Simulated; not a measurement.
# Spin valve Ag(100) / 2 Fe(100) / 7 Ag(100) / 2 Fe(100) / Ag(100) and its spacer series

Aim: conductance with parallel and antiparallel films against the spacer's thickness, first Ag(100) / 2 Fe(100) / 7 Ag(100) / 2 Fe(100) / Ag(100).

Main program and level: unnamed code; plane-wave DFT, PBE, PAW files, collinear spin; ballistic transport by layer matching (Landauer), zero bias; PAW set soft_1.

Most raw output is cut from this account.

In doubt: warnings of the run leave room for a lower electronic state (step 3), so energies may not be the lowest and differences between runs may mislead.

**1. The structure**

The cell holds 20 atoms: 16 Ag and 4 Fe. Cell: a = 2.889 Å, b = 2.889 Å, c = 38.332 Å, α = 90.0°, β = 90.0°, γ = 90.0°. It derives from Ag and Fe. Regions: lead, 9 atoms (9 Ag); films, 11 atoms (4 Fe and 7 Ag). The structure is stacked along c, and the current runs across the ab planes.

**2. Parallel, 7-layer spacer**

Two magnetic films with parallel starting moments sit in the lead. A narrow smearing and a dense mesh are used since the coupling energy is a small difference of large numbers. Energies from -0.27 to 0.27 eV in steps of 0.036 eV cover the slope of the Fermi function at 300 K, so the program can form a conductance.

input.yaml reads:

```yaml
crystal:
  lattice:
    - [2.8893797293, 0.0, 0.0]
    - [0.0, 2.8893797293, 0.0]
    - [0.0, 0.0, 38.3321652608]
  atoms:
    - { symbol: Ag, position: [0.0, 0.0, 0.0266499425] }
    - { symbol: Ag, position: [0.5, 0.5, 0.0799498275] }
    - { symbol: Ag, position: [0.0, 0.0, 0.1332497125] }
    - { symbol: Ag, position: [0.5, 0.5, 0.1865495975] }
    - { symbol: Fe, position: [0.0, 0.0, 0.23159977], spin: 3.0 }
    - { symbol: Fe, position: [0.5, 0.5, 0.26840023], spin: 3.0 }
    - { symbol: Ag, position: [0.0, 0.0, 0.3134504025] }
    - { symbol: Ag, position: [0.5, 0.5, 0.3667502875] }
    - { symbol: Ag, position: [0.0, 0.0, 0.4200501725] }
    - { symbol: Ag, position: [0.5, 0.5, 0.4733500575] }
    - { symbol: Ag, position: [0.0, 0.0, 0.5266499425] }
    - { symbol: Ag, position: [0.5, 0.5, 0.5799498275] }
    - { symbol: Ag, position: [0.0, 0.0, 0.6332497125] }
    - { symbol: Fe, position: [0.5, 0.5, 0.678299885], spin: 3.0 }
    - { symbol: Fe, position: [0.0, 0.0, 0.715100345], spin: 3.0 }
    - { symbol: Ag, position: [0.5, 0.5, 0.7601505175] }
    - { symbol: Ag, position: [0.0, 0.0, 0.8134504025] }
    - { symbol: Ag, position: [0.5, 0.5, 0.8667502875] }
    - { symbol: Ag, position: [0.0, 0.0, 0.9200501725] }
    - { symbol: Ag, position: [0.5, 0.5, 0.9733500575] }
magnetization:
  spin_polarized: true
kpoints:
  mp_grid: { grid: [14, 14, 1] }
hamiltonian:
  xc: pbe
  pseudopotentials: { kind: paw, paw: { folder: soft_1 } }
scf:
  occupations: { method: fermi_dirac, width: 0.05 }
output:
  transmission:
    leads: [[0, 1]]
    kmesh: [22, 22]
    e_range: [-0.27, 0.27]
    de: 0.036
  write_potential: true
  write_density: true
  volumetric_format: npy
```

The run is started by

```sh
$ dft run input.yaml --threads 8 --pin off --max-ram 15360MiB --backend cpu --events-out ev --progress --plain --runs-dir out
```

Elapsed: 3.1 min, on 8 threads of Intel Xeon at 2.70GHz, shared host; peak memory 5 GiB; 20 min of CPU time.

This step gave:

```yaml
free_energy: -139369.4181 eV
energy_at_zero_smearing: -139369.3784 eV
fermi_energy: 17.41 eV
magnetization: 11.10 μB
absolute_magnetization: 11.77 μB
cell_area: 8.349 Å²
step_of_the_lead_s_potential: 2.2 meV
ballistic_conductance_of_the_lead: 8.53e14 S/m²
estimated_errors_of_the_lead_s_conductance: 0, 6.3, 0.2 % (band edges, k-mesh, distance from neutral)
lead_conductance_per_cell: 0.9192 G₀
conductance_of_the_junction: 5.69e14 S/m²
junction_conductance_per_cell: 0.6133 G₀
estimated_errors_of_the_junction_s_conductance: 0.2, 0, 5.9, 0.8, 1.7 % (energy step, band edges, k-mesh, leads' steps, distance from neutral)
area_resistance_that_the_stack_adds_contact_term_taken_off_spin_by_spin: 0.2710 fΩ m²
```

Per spin. The transmission, zone mean by energy, zero at the Fermi level:

| energy (eV) | T up | T down |
| --- | --- | --- |
| -0.270 | 0.766 | 0.586 |
| -0.234 | 0.774 | 0.565 |
| -0.198 | 0.787 | 0.490 |
| -0.162 | 0.799 | 0.415 |
| -0.126 | 0.807 | 0.460 |
| -0.090 | 0.810 | 0.452 |
| -0.054 | 0.817 | 0.431 |
| -0.018 | 0.819 | 0.438 |
| 0.018 | 0.812 | 0.388 |
| 0.054 | 0.815 | 0.378 |
| 0.090 | 0.821 | 0.393 |
| 0.126 | 0.822 | 0.415 |
| 0.162 | 0.822 | 0.382 |
| 0.198 | 0.824 | 0.359 |
| 0.234 | 0.828 | 0.359 |
| 0.270 | 0.832 | 0.366 |

Per spin. Open channels, zone mean against energy, zero at the Fermi level:

| energy (eV) | lead up | lead down |
| --- | --- | --- |
| -0.270 | 0.895 | 0.895 |
| -0.234 | 0.895 | 0.895 |
| -0.198 | 0.895 | 0.895 |
| -0.162 | 0.895 | 0.895 |
| -0.126 | 0.895 | 0.895 |
| -0.090 | 0.919 | 0.919 |
| -0.054 | 0.919 | 0.919 |
| -0.018 | 0.919 | 0.919 |
| 0.018 | 0.919 | 0.919 |
| 0.054 | 0.919 | 0.919 |
| 0.090 | 0.919 | 0.919 |
| 0.126 | 0.936 | 0.952 |
| 0.162 | 0.936 | 0.936 |
| 0.198 | 0.936 | 0.936 |
| 0.234 | 0.936 | 0.936 |
| 0.270 | 0.936 | 0.936 |

Transmission over k1 and k2. At -0.0180 eV from the Fermi level (the log's summary may quote the solved energy on the other side of it), spin up.

Ten even steps from '_' (0.00) to '@' (1.58):
```
__________++--++**************++--++________
______**::**==******************==**::**____
____**::++==**++**************++**==++::**__
____::++==++++******************++++==++::__
__++**==++++**********************++++==**++
__--==**++**************************++**==--
..++**++******************************++**++
%%******************************************
@@********************++********************
__******************++++++******************
__****************++++==++++****************
__******************++++++******************
@@********************++********************
%%******************************************
..++**++******************************++**++
__--==**++**************************++**==--
__++**==++++**********************++++==**++
____::++==++++******************++++==++::__
____**::++==**++**************++**==++::**__
______**::**==******************==**::**____
__________++--++**************++--++________
______________..%%@@______@@%%..____________
```
Columns: k1 (b1) from -0.5 to 0.455; rows upwards: k2 (b2) from -0.5 to 0.455.

Open channels over k1 and k2. At -0.0180 eV from the Fermi level (the log's summary may quote the solved energy on the other side of it), spin up.

Ten even steps from '_' (0.00) to '@' (2.00):
```
________++++++++++++++++++++++++++++++______
____++++++++++++++++++++++++++++++++++++++__
____++++++++++++++++++++++++++++++++++++++__
__++++++++++++++++++++++++++++++++++++++++++
__++++++++++++++++++++++++++++++++++++++++++
__++++++++++++++++++++++++++++++++++++++++++
@@++++++++++++++++++++++++++++++++++++++++++
@@++++++++++++++++++++++++++++++++++++++++++
@@++++++++++++++++++++++++++++++++++++++++++
__++++++++++++++++++++++++++++++++++++++++++
__++++++++++++++++++++++++++++++++++++++++++
__++++++++++++++++++++++++++++++++++++++++++
@@++++++++++++++++++++++++++++++++++++++++++
@@++++++++++++++++++++++++++++++++++++++++++
@@++++++++++++++++++++++++++++++++++++++++++
__++++++++++++++++++++++++++++++++++++++++++
__++++++++++++++++++++++++++++++++++++++++++
__++++++++++++++++++++++++++++++++++++++++++
____++++++++++++++++++++++++++++++++++++++__
____++++++++++++++++++++++++++++++++++++++__
________++++++++++++++++++++++++++++++______
______________@@@@@@______@@@@@@____________
```
Columns: k1 (b1) from -0.5 to 0.455; rows upwards: k2 (b2) from -0.5 to 0.455.

The lead's potential steps by 2.2 meV from period to period, small in itself. The program estimates the junction's conductance to 5.9 % from the k-mesh, 1.7 % from the leads' distance from neutral and 0.8 % from their steps.

By hand: 1/G − 1/G_lead = 1/0.5692 − 1/0.8531 = 0.585 fΩ m² with G in 10¹⁵ S/m²; the program, which takes the two spins apart, gives 0.271.

**3. Antiparallel, 7-layer spacer, alignment antiparallel**

The second film's moments are reversed.

input.yaml, as its differences from that of step 2:

```diff
@@ -19,4 +19,4 @@
     - { symbol: Ag, position: [0.0, 0.0, 0.6332497125] }
-    - { symbol: Fe, position: [0.5, 0.5, 0.678299885], spin: 3.0 }
-    - { symbol: Fe, position: [0.0, 0.0, 0.715100345], spin: 3.0 }
+    - { symbol: Fe, position: [0.5, 0.5, 0.678299885], spin: -3.0 }
+    - { symbol: Fe, position: [0.0, 0.0, 0.715100345], spin: -3.0 }
     - { symbol: Ag, position: [0.5, 0.5, 0.7601505175] }
@@ -44 +44,2 @@
   volumetric_format: npy
+  elf: true
```

Run time: 4.1 min. Hardware: 8 threads; peak memory 5.2 GiB.

Numbers from this step:

```
free energy                                                                : -139369.3979 eV
energy at zero smearing                                                    : -139369.3493 eV
Fermi energy                                                               : 17.43 eV
absolute magnetization                                                     : 11.62 μB
step of the lead's potential                                               : 1.8 meV
ballistic conductance of the lead                                          : 8.54e14 S/m²
lead conductance per cell                                                  : 0.9200 G₀
conductance of the junction                                                : 4.35e14 S/m²
junction conductance per cell                                              : 0.4683 G₀
estimated errors of the junction's conductance                             : 0, 0, 10, 1.7, 2.7 % (energy step, band edges, k-mesh, leads' steps, distance from neutral)
area resistance that the stack adds (contact term taken off, spin by spin) : 1.129 fΩ m²
```

Per spin. The transmission, zone mean, T up = T down by energy, zero at the Fermi level:

| energy (eV) | transmission, zone mean, T up = T down |
| --- | --- |
| -0.270 | 0.590 |
| -0.234 | 0.563 |
| -0.198 | 0.507 |
| -0.162 | 0.477 |
| -0.126 | 0.502 |
| -0.090 | 0.494 |
| -0.054 | 0.500 |
| -0.018 | 0.477 |
| 0.018 | 0.459 |
| 0.054 | 0.436 |
| 0.090 | 0.438 |
| 0.126 | 0.452 |
| 0.162 | 0.436 |
| 0.198 | 0.428 |
| 0.234 | 0.406 |
| 0.270 | 0.411 |

Transmission over k1 and k2. At -0.0180 eV from the Fermi level (the log's summary may quote the solved energy on the other side of it), spin up.

Values, 12 rows by 16 columns, each cell a mean:
```
0.000 0.085 0.188 0.263 0.590 0.910 0.716 0.715 0.729 0.680 0.777 0.892 0.448 0.250 0.173 0.042
0.006 0.251 0.536 0.755 0.857 0.636 0.622 0.893 0.889 0.891 0.513 0.743 0.840 0.696 0.493 0.136
0.054 0.443 0.790 0.823 0.587 0.140 0.143 0.591 0.772 0.474 0.084 0.256 0.662 0.841 0.740 0.320
0.431 0.877 0.770 0.368 0.103 0.023 0.321 0.536 0.491 0.577 0.155 0.026 0.144 0.498 0.823 0.881
0.427 0.695 0.746 0.431 0.174 0.488 0.293 0.413 0.211 0.446 0.235 0.469 0.144 0.600 0.736 0.700
0.168 0.758 0.878 0.944 0.477 0.565 0.371 0.018 0.041 0.018 0.540 0.441 0.695 0.917 0.875 0.687
0.179 0.708 0.872 0.788 0.309 0.671 0.496 0.129 0.018 0.239 0.551 0.548 0.410 0.885 0.842 0.659
0.634 0.822 0.652 0.195 0.051 0.101 0.233 0.673 0.519 0.592 0.128 0.098 0.043 0.335 0.706 0.868
0.176 0.694 0.847 0.682 0.341 0.047 0.194 0.381 0.510 0.382 0.097 0.100 0.428 0.761 0.843 0.621
0.009 0.292 0.669 0.821 0.797 0.384 0.389 0.863 0.928 0.791 0.270 0.527 0.827 0.783 0.609 0.162
0.000 0.183 0.387 0.568 0.784 0.839 0.690 0.824 0.853 0.801 0.677 0.887 0.703 0.525 0.359 0.092
0.000 0.000 0.002 0.017 0.198 0.588 0.604 0.290 0.274 0.284 0.739 0.463 0.113 0.020 0.000 0.000
```
Columns: k1 (b1) from -0.5 to 0.455; rows upwards: k2 (b2) from -0.5 to 0.455.

Transmission over k1 and k2. At -0.0180 eV from the Fermi level (the log's summary may quote the solved energy on the other side of it), spin down.

Ten even steps from '_' (0.000) to '@' (0.999):
```
____________**@@@@++**++**++@@@@**__________
____--==++++%%@@**##%%%%%%##**@@%%++++==--__
____====####@@##++@@%%%%%%@@++##@@####====__
____++####@@##==__@@@@@@@@@@__==##@@####++__
____++##@@%%++______@@@@@@______++%%@@##++__
__**%%@@##++..____--__--__--____..++##@@%%**
::@@@@##==________@@++**++@@________==##@@@@
%%@@**++____________@@--@@____________++**@@
__++##@@@@__--@@__%%______%%__@@--__@@@@##++
__**%%%%@@@@__++@@__________@@++__@@@@%%%%**
__++%%%%@@@@--**--__________--**--@@@@%%%%++
__**%%%%@@@@__++@@__________@@++__@@@@%%%%**
__++##@@@@__--@@__%%______%%__@@--__@@@@##++
%%@@**++____________@@--@@____________++**@@
::@@@@##==________@@++**++@@________==##@@@@
__**%%@@##++..____--__--__--____..++##@@%%**
____++##@@%%++______@@@@@@______++%%@@##++__
____++####@@##==__@@@@@@@@@@__==##@@####++__
____====####@@##++@@%%%%%%@@++##@@####====__
____--==++++%%@@**##%%%%%%##**@@%%++++==--__
____________**@@@@++**++**++@@@@**__________
______________::%%__________%%::____________
```
Columns: k1 (b1) from -0.5 to 0.455; rows upwards: k2 (b2) from -0.5 to 0.455.

Spin density in the ca plane at fractional y = 0.000, with atoms of Ag and Fe within 0.2 Å of it.

Values in e/Å³, 5 rows by 16 columns, each cell a mean:
```
 0.0  0.0  0.0  0.0  0.0  0.0  0.0  0.0  0.0 -0.1 -1.9 -0.2  0.0  0.0  0.0  0.0
 0.0  0.0  0.0  0.0  0.0  0.0  0.0  0.0  0.0  0.0 -0.1  0.0  0.0  0.0  0.0  0.0
 0.0  0.0  0.0  0.0  0.0  0.0  0.0  0.0  0.0  0.0  0.0  0.0  0.0  0.0  0.0  0.0
 0.0  0.0  0.0  0.0  0.0  0.0  0.0  0.0  0.0  0.0 -0.3 -0.1  0.0  0.0  0.0  0.0
 0.0  0.0  0.0  0.0  0.0  0.0  0.0  0.0  0.0 -0.1 -3.0 -0.3  0.0  0.0  0.0  0.0
```
Columns run along c (16.0 Å, from fractional 0.45 to 0.86 of the cell), rows up along a (2.9 Å). Atoms in or near the plane, at fractional coordinates: Ag at (0.53, 0.00), Ag at (0.63, 0.00), Fe at (0.72, 0.00), Ag at (0.81, 0.00).

ELF of down spins in the ca plane at fractional y = 0.000, with atoms of Ag and Fe within 0.2 Å of it. It is the smooth field of the valence electrons, not physical close to the nuclei.

Ten even steps from '0' (0.16) to '9' (0.81), each cell a mean:
```
10000014775200000136853000037731000003685300
00000002443100000023431000012210000001343100
00000000110000000001110011100000000000111000
00000000000000000000000101110001000000000000
00000000000000000000000111100000000000000000
00000001232000000012320001001100000001232000
10000013564100000035642000024420000003564200
10000025895200000147963000039941000014796300
```
Columns run along c (16.0 Å, from fractional 0.45 to 0.86 of the cell), rows up along a (2.9 Å). Atoms in or near the plane, at fractional coordinates: Ag at (0.53, 0.00), Ag at (0.63, 0.00), Fe at (0.72, 0.00), Ag at (0.81, 0.00).

ELF in the ca plane at fractional y = 0.000, with atoms of Ag and Fe within 0.2 Å of it. It is the smooth field of the valence electrons, not physical close to the nuclei.

Values, 5 rows by 16 columns, each cell a mean:
```
0.20 0.17 0.32 0.55 0.22 0.17 0.29 0.56 0.27 0.23 0.54 0.21 0.19 0.32 0.55 0.22
0.18 0.17 0.20 0.27 0.18 0.17 0.20 0.27 0.25 0.33 0.18 0.20 0.19 0.20 0.27 0.18
0.19 0.17 0.19 0.17 0.19 0.17 0.19 0.19 0.25 0.37 0.27 0.23 0.18 0.19 0.17 0.19
0.18 0.17 0.23 0.36 0.19 0.17 0.22 0.36 0.25 0.29 0.23 0.19 0.19 0.23 0.36 0.19
0.21 0.16 0.35 0.64 0.23 0.17 0.32 0.65 0.28 0.22 0.69 0.22 0.19 0.35 0.64 0.24
```
Columns run along c (16.0 Å, from fractional 0.45 to 0.86 of the cell), rows up along a (2.9 Å). Atoms in or near the plane, at fractional coordinates: Ag at (0.53, 0.00), Ag at (0.63, 0.00), Fe at (0.72, 0.00), Ag at (0.81, 0.00).

The conductance of the junction is 4.3e14 S/m², 24 % under the 5.7e14 S/m² of the last finished run.

**4. Magnetoresistance, 7-layer spacer**

This step: plane-wave DFT, PBE, PAW files, collinear spin; ballistic transport by layer matching (Landauer), zero bias; (parallel - antiparallel) / antiparallel conductance; PAW set soft_1.

Numbers from this step:

```yaml
parallel: 5.69e14
antiparallel: 4.35e14
magnetoresistance: 30.94 %
```

Parallel films pass 0.569 and antiparallel ones 0.435×10¹⁵ S/m², a magnetoresistance of 31 %: one spin passes both films easily only when they are parallel.

**5. Coupling energy, 7-layer spacer**

This step: plane-wave DFT, PBE, PAW files, collinear spin; ballistic transport by layer matching (Landauer), zero bias; (E parallel - E antiparallel) / 2A, printed in mJ/m^2; PAW set soft_1.

Numbers from this step:

```yaml
e_parallel_less_e_antiparallel: -0.02908 eV
coupling_of_the_two_films: -27.90 mJ/m²
```

The parallel state lies lower, by 29 meV per cell.

**6. Parallel, 8-layer spacer, spacer layers 8**

The spacer grows to 8 layers, parallel moments first.

This step: plane-wave DFT, PBE, PAW files, collinear spin; ballistic transport by layer matching (Landauer), zero bias; PAW set soft_1.

System of this step: Ag(100) / 2 Fe(100) / 8 Ag(100) / 2 Fe(100) / Ag(100). The cell holds 20 atoms: 16 Ag and 4 Fe. Cell: a = 2.889 Å, b = 2.889 Å, c = 38.332 Å, α = 90.0°, β = 90.0°, γ = 90.0°. It derives from Ag and Fe. Regions: lead, 8 atoms (8 Ag); films, 12 atoms (4 Fe and 8 Ag). The structure is stacked along c, and the current runs across the ab planes.

input.yaml, as its differences from that of step 3:

```diff
@@ -19,5 +19,5 @@
     - { symbol: Ag, position: [0.0, 0.0, 0.6332497125] }
-    - { symbol: Fe, position: [0.5, 0.5, 0.678299885], spin: -3.0 }
-    - { symbol: Fe, position: [0.0, 0.0, 0.715100345], spin: -3.0 }
-    - { symbol: Ag, position: [0.5, 0.5, 0.7601505175] }
+    - { symbol: Ag, position: [0.5, 0.5, 0.6865495975] }
+    - { symbol: Fe, position: [0.0, 0.0, 0.73159977], spin: 3.0 }
+    - { symbol: Fe, position: [0.5, 0.5, 0.76840023], spin: 3.0 }
     - { symbol: Ag, position: [0.0, 0.0, 0.8134504025] }
@@ -44,2 +44 @@
   volumetric_format: npy
-  elf: true
```

The job ended after 3 min (8 threads; peak memory 5 GiB).

This step gave:

```
free energy                                                                : -139369.4170 eV
energy at zero smearing                                                    : -139369.3767 eV
Fermi energy                                                               : 17.41 eV
magnetization                                                              : 11.09 μB
absolute magnetization                                                     : 11.76 μB
step of the lead's potential                                               : 1.7 meV
ballistic conductance of the lead                                          : 8.53e14 S/m²
lead conductance per cell                                                  : 0.9193 G₀
conductance of the junction                                                : 5.81e14 S/m²
junction conductance per cell                                              : 0.6256 G₀
estimated errors of the junction's conductance                             : 0.2, 0, 5.5, 0.4, 1.7 % (energy step, band edges, k-mesh, leads' steps, distance from neutral)
area resistance that the stack adds (contact term taken off, spin by spin) : 0.2684 fΩ m²
```

Per spin. Table of transmission, zone mean by energy, zero at the Fermi level:

| energy (eV) | T up | T down |
| --- | --- | --- |
| -0.270 | 0.770 | 0.577 |
| -0.234 | 0.784 | 0.531 |
| -0.198 | 0.800 | 0.500 |
| -0.162 | 0.809 | 0.412 |
| -0.126 | 0.802 | 0.458 |
| -0.090 | 0.800 | 0.462 |
| -0.054 | 0.802 | 0.449 |
| -0.018 | 0.815 | 0.458 |
| 0.018 | 0.816 | 0.426 |
| 0.054 | 0.826 | 0.399 |
| 0.090 | 0.831 | 0.404 |
| 0.126 | 0.830 | 0.374 |
| 0.162 | 0.829 | 0.402 |
| 0.198 | 0.826 | 0.378 |
| 0.234 | 0.825 | 0.370 |
| 0.270 | 0.827 | 0.330 |

The conductance of the junction is 5.8e14 S/m², 34 % over the 4.3e14 S/m² of the last finished run.

(Part 1 of 2 ends here.)

[Logs are printed without paths, hosts, clocks, repeated set-up lines and the standing remarks that a program may print on its own settings, such as how far it seeks lower states.]

[Hosts, paths, dates, database ids (printed as entryN), source tags and the programs' standing remarks are cut or masked in the printed files.]
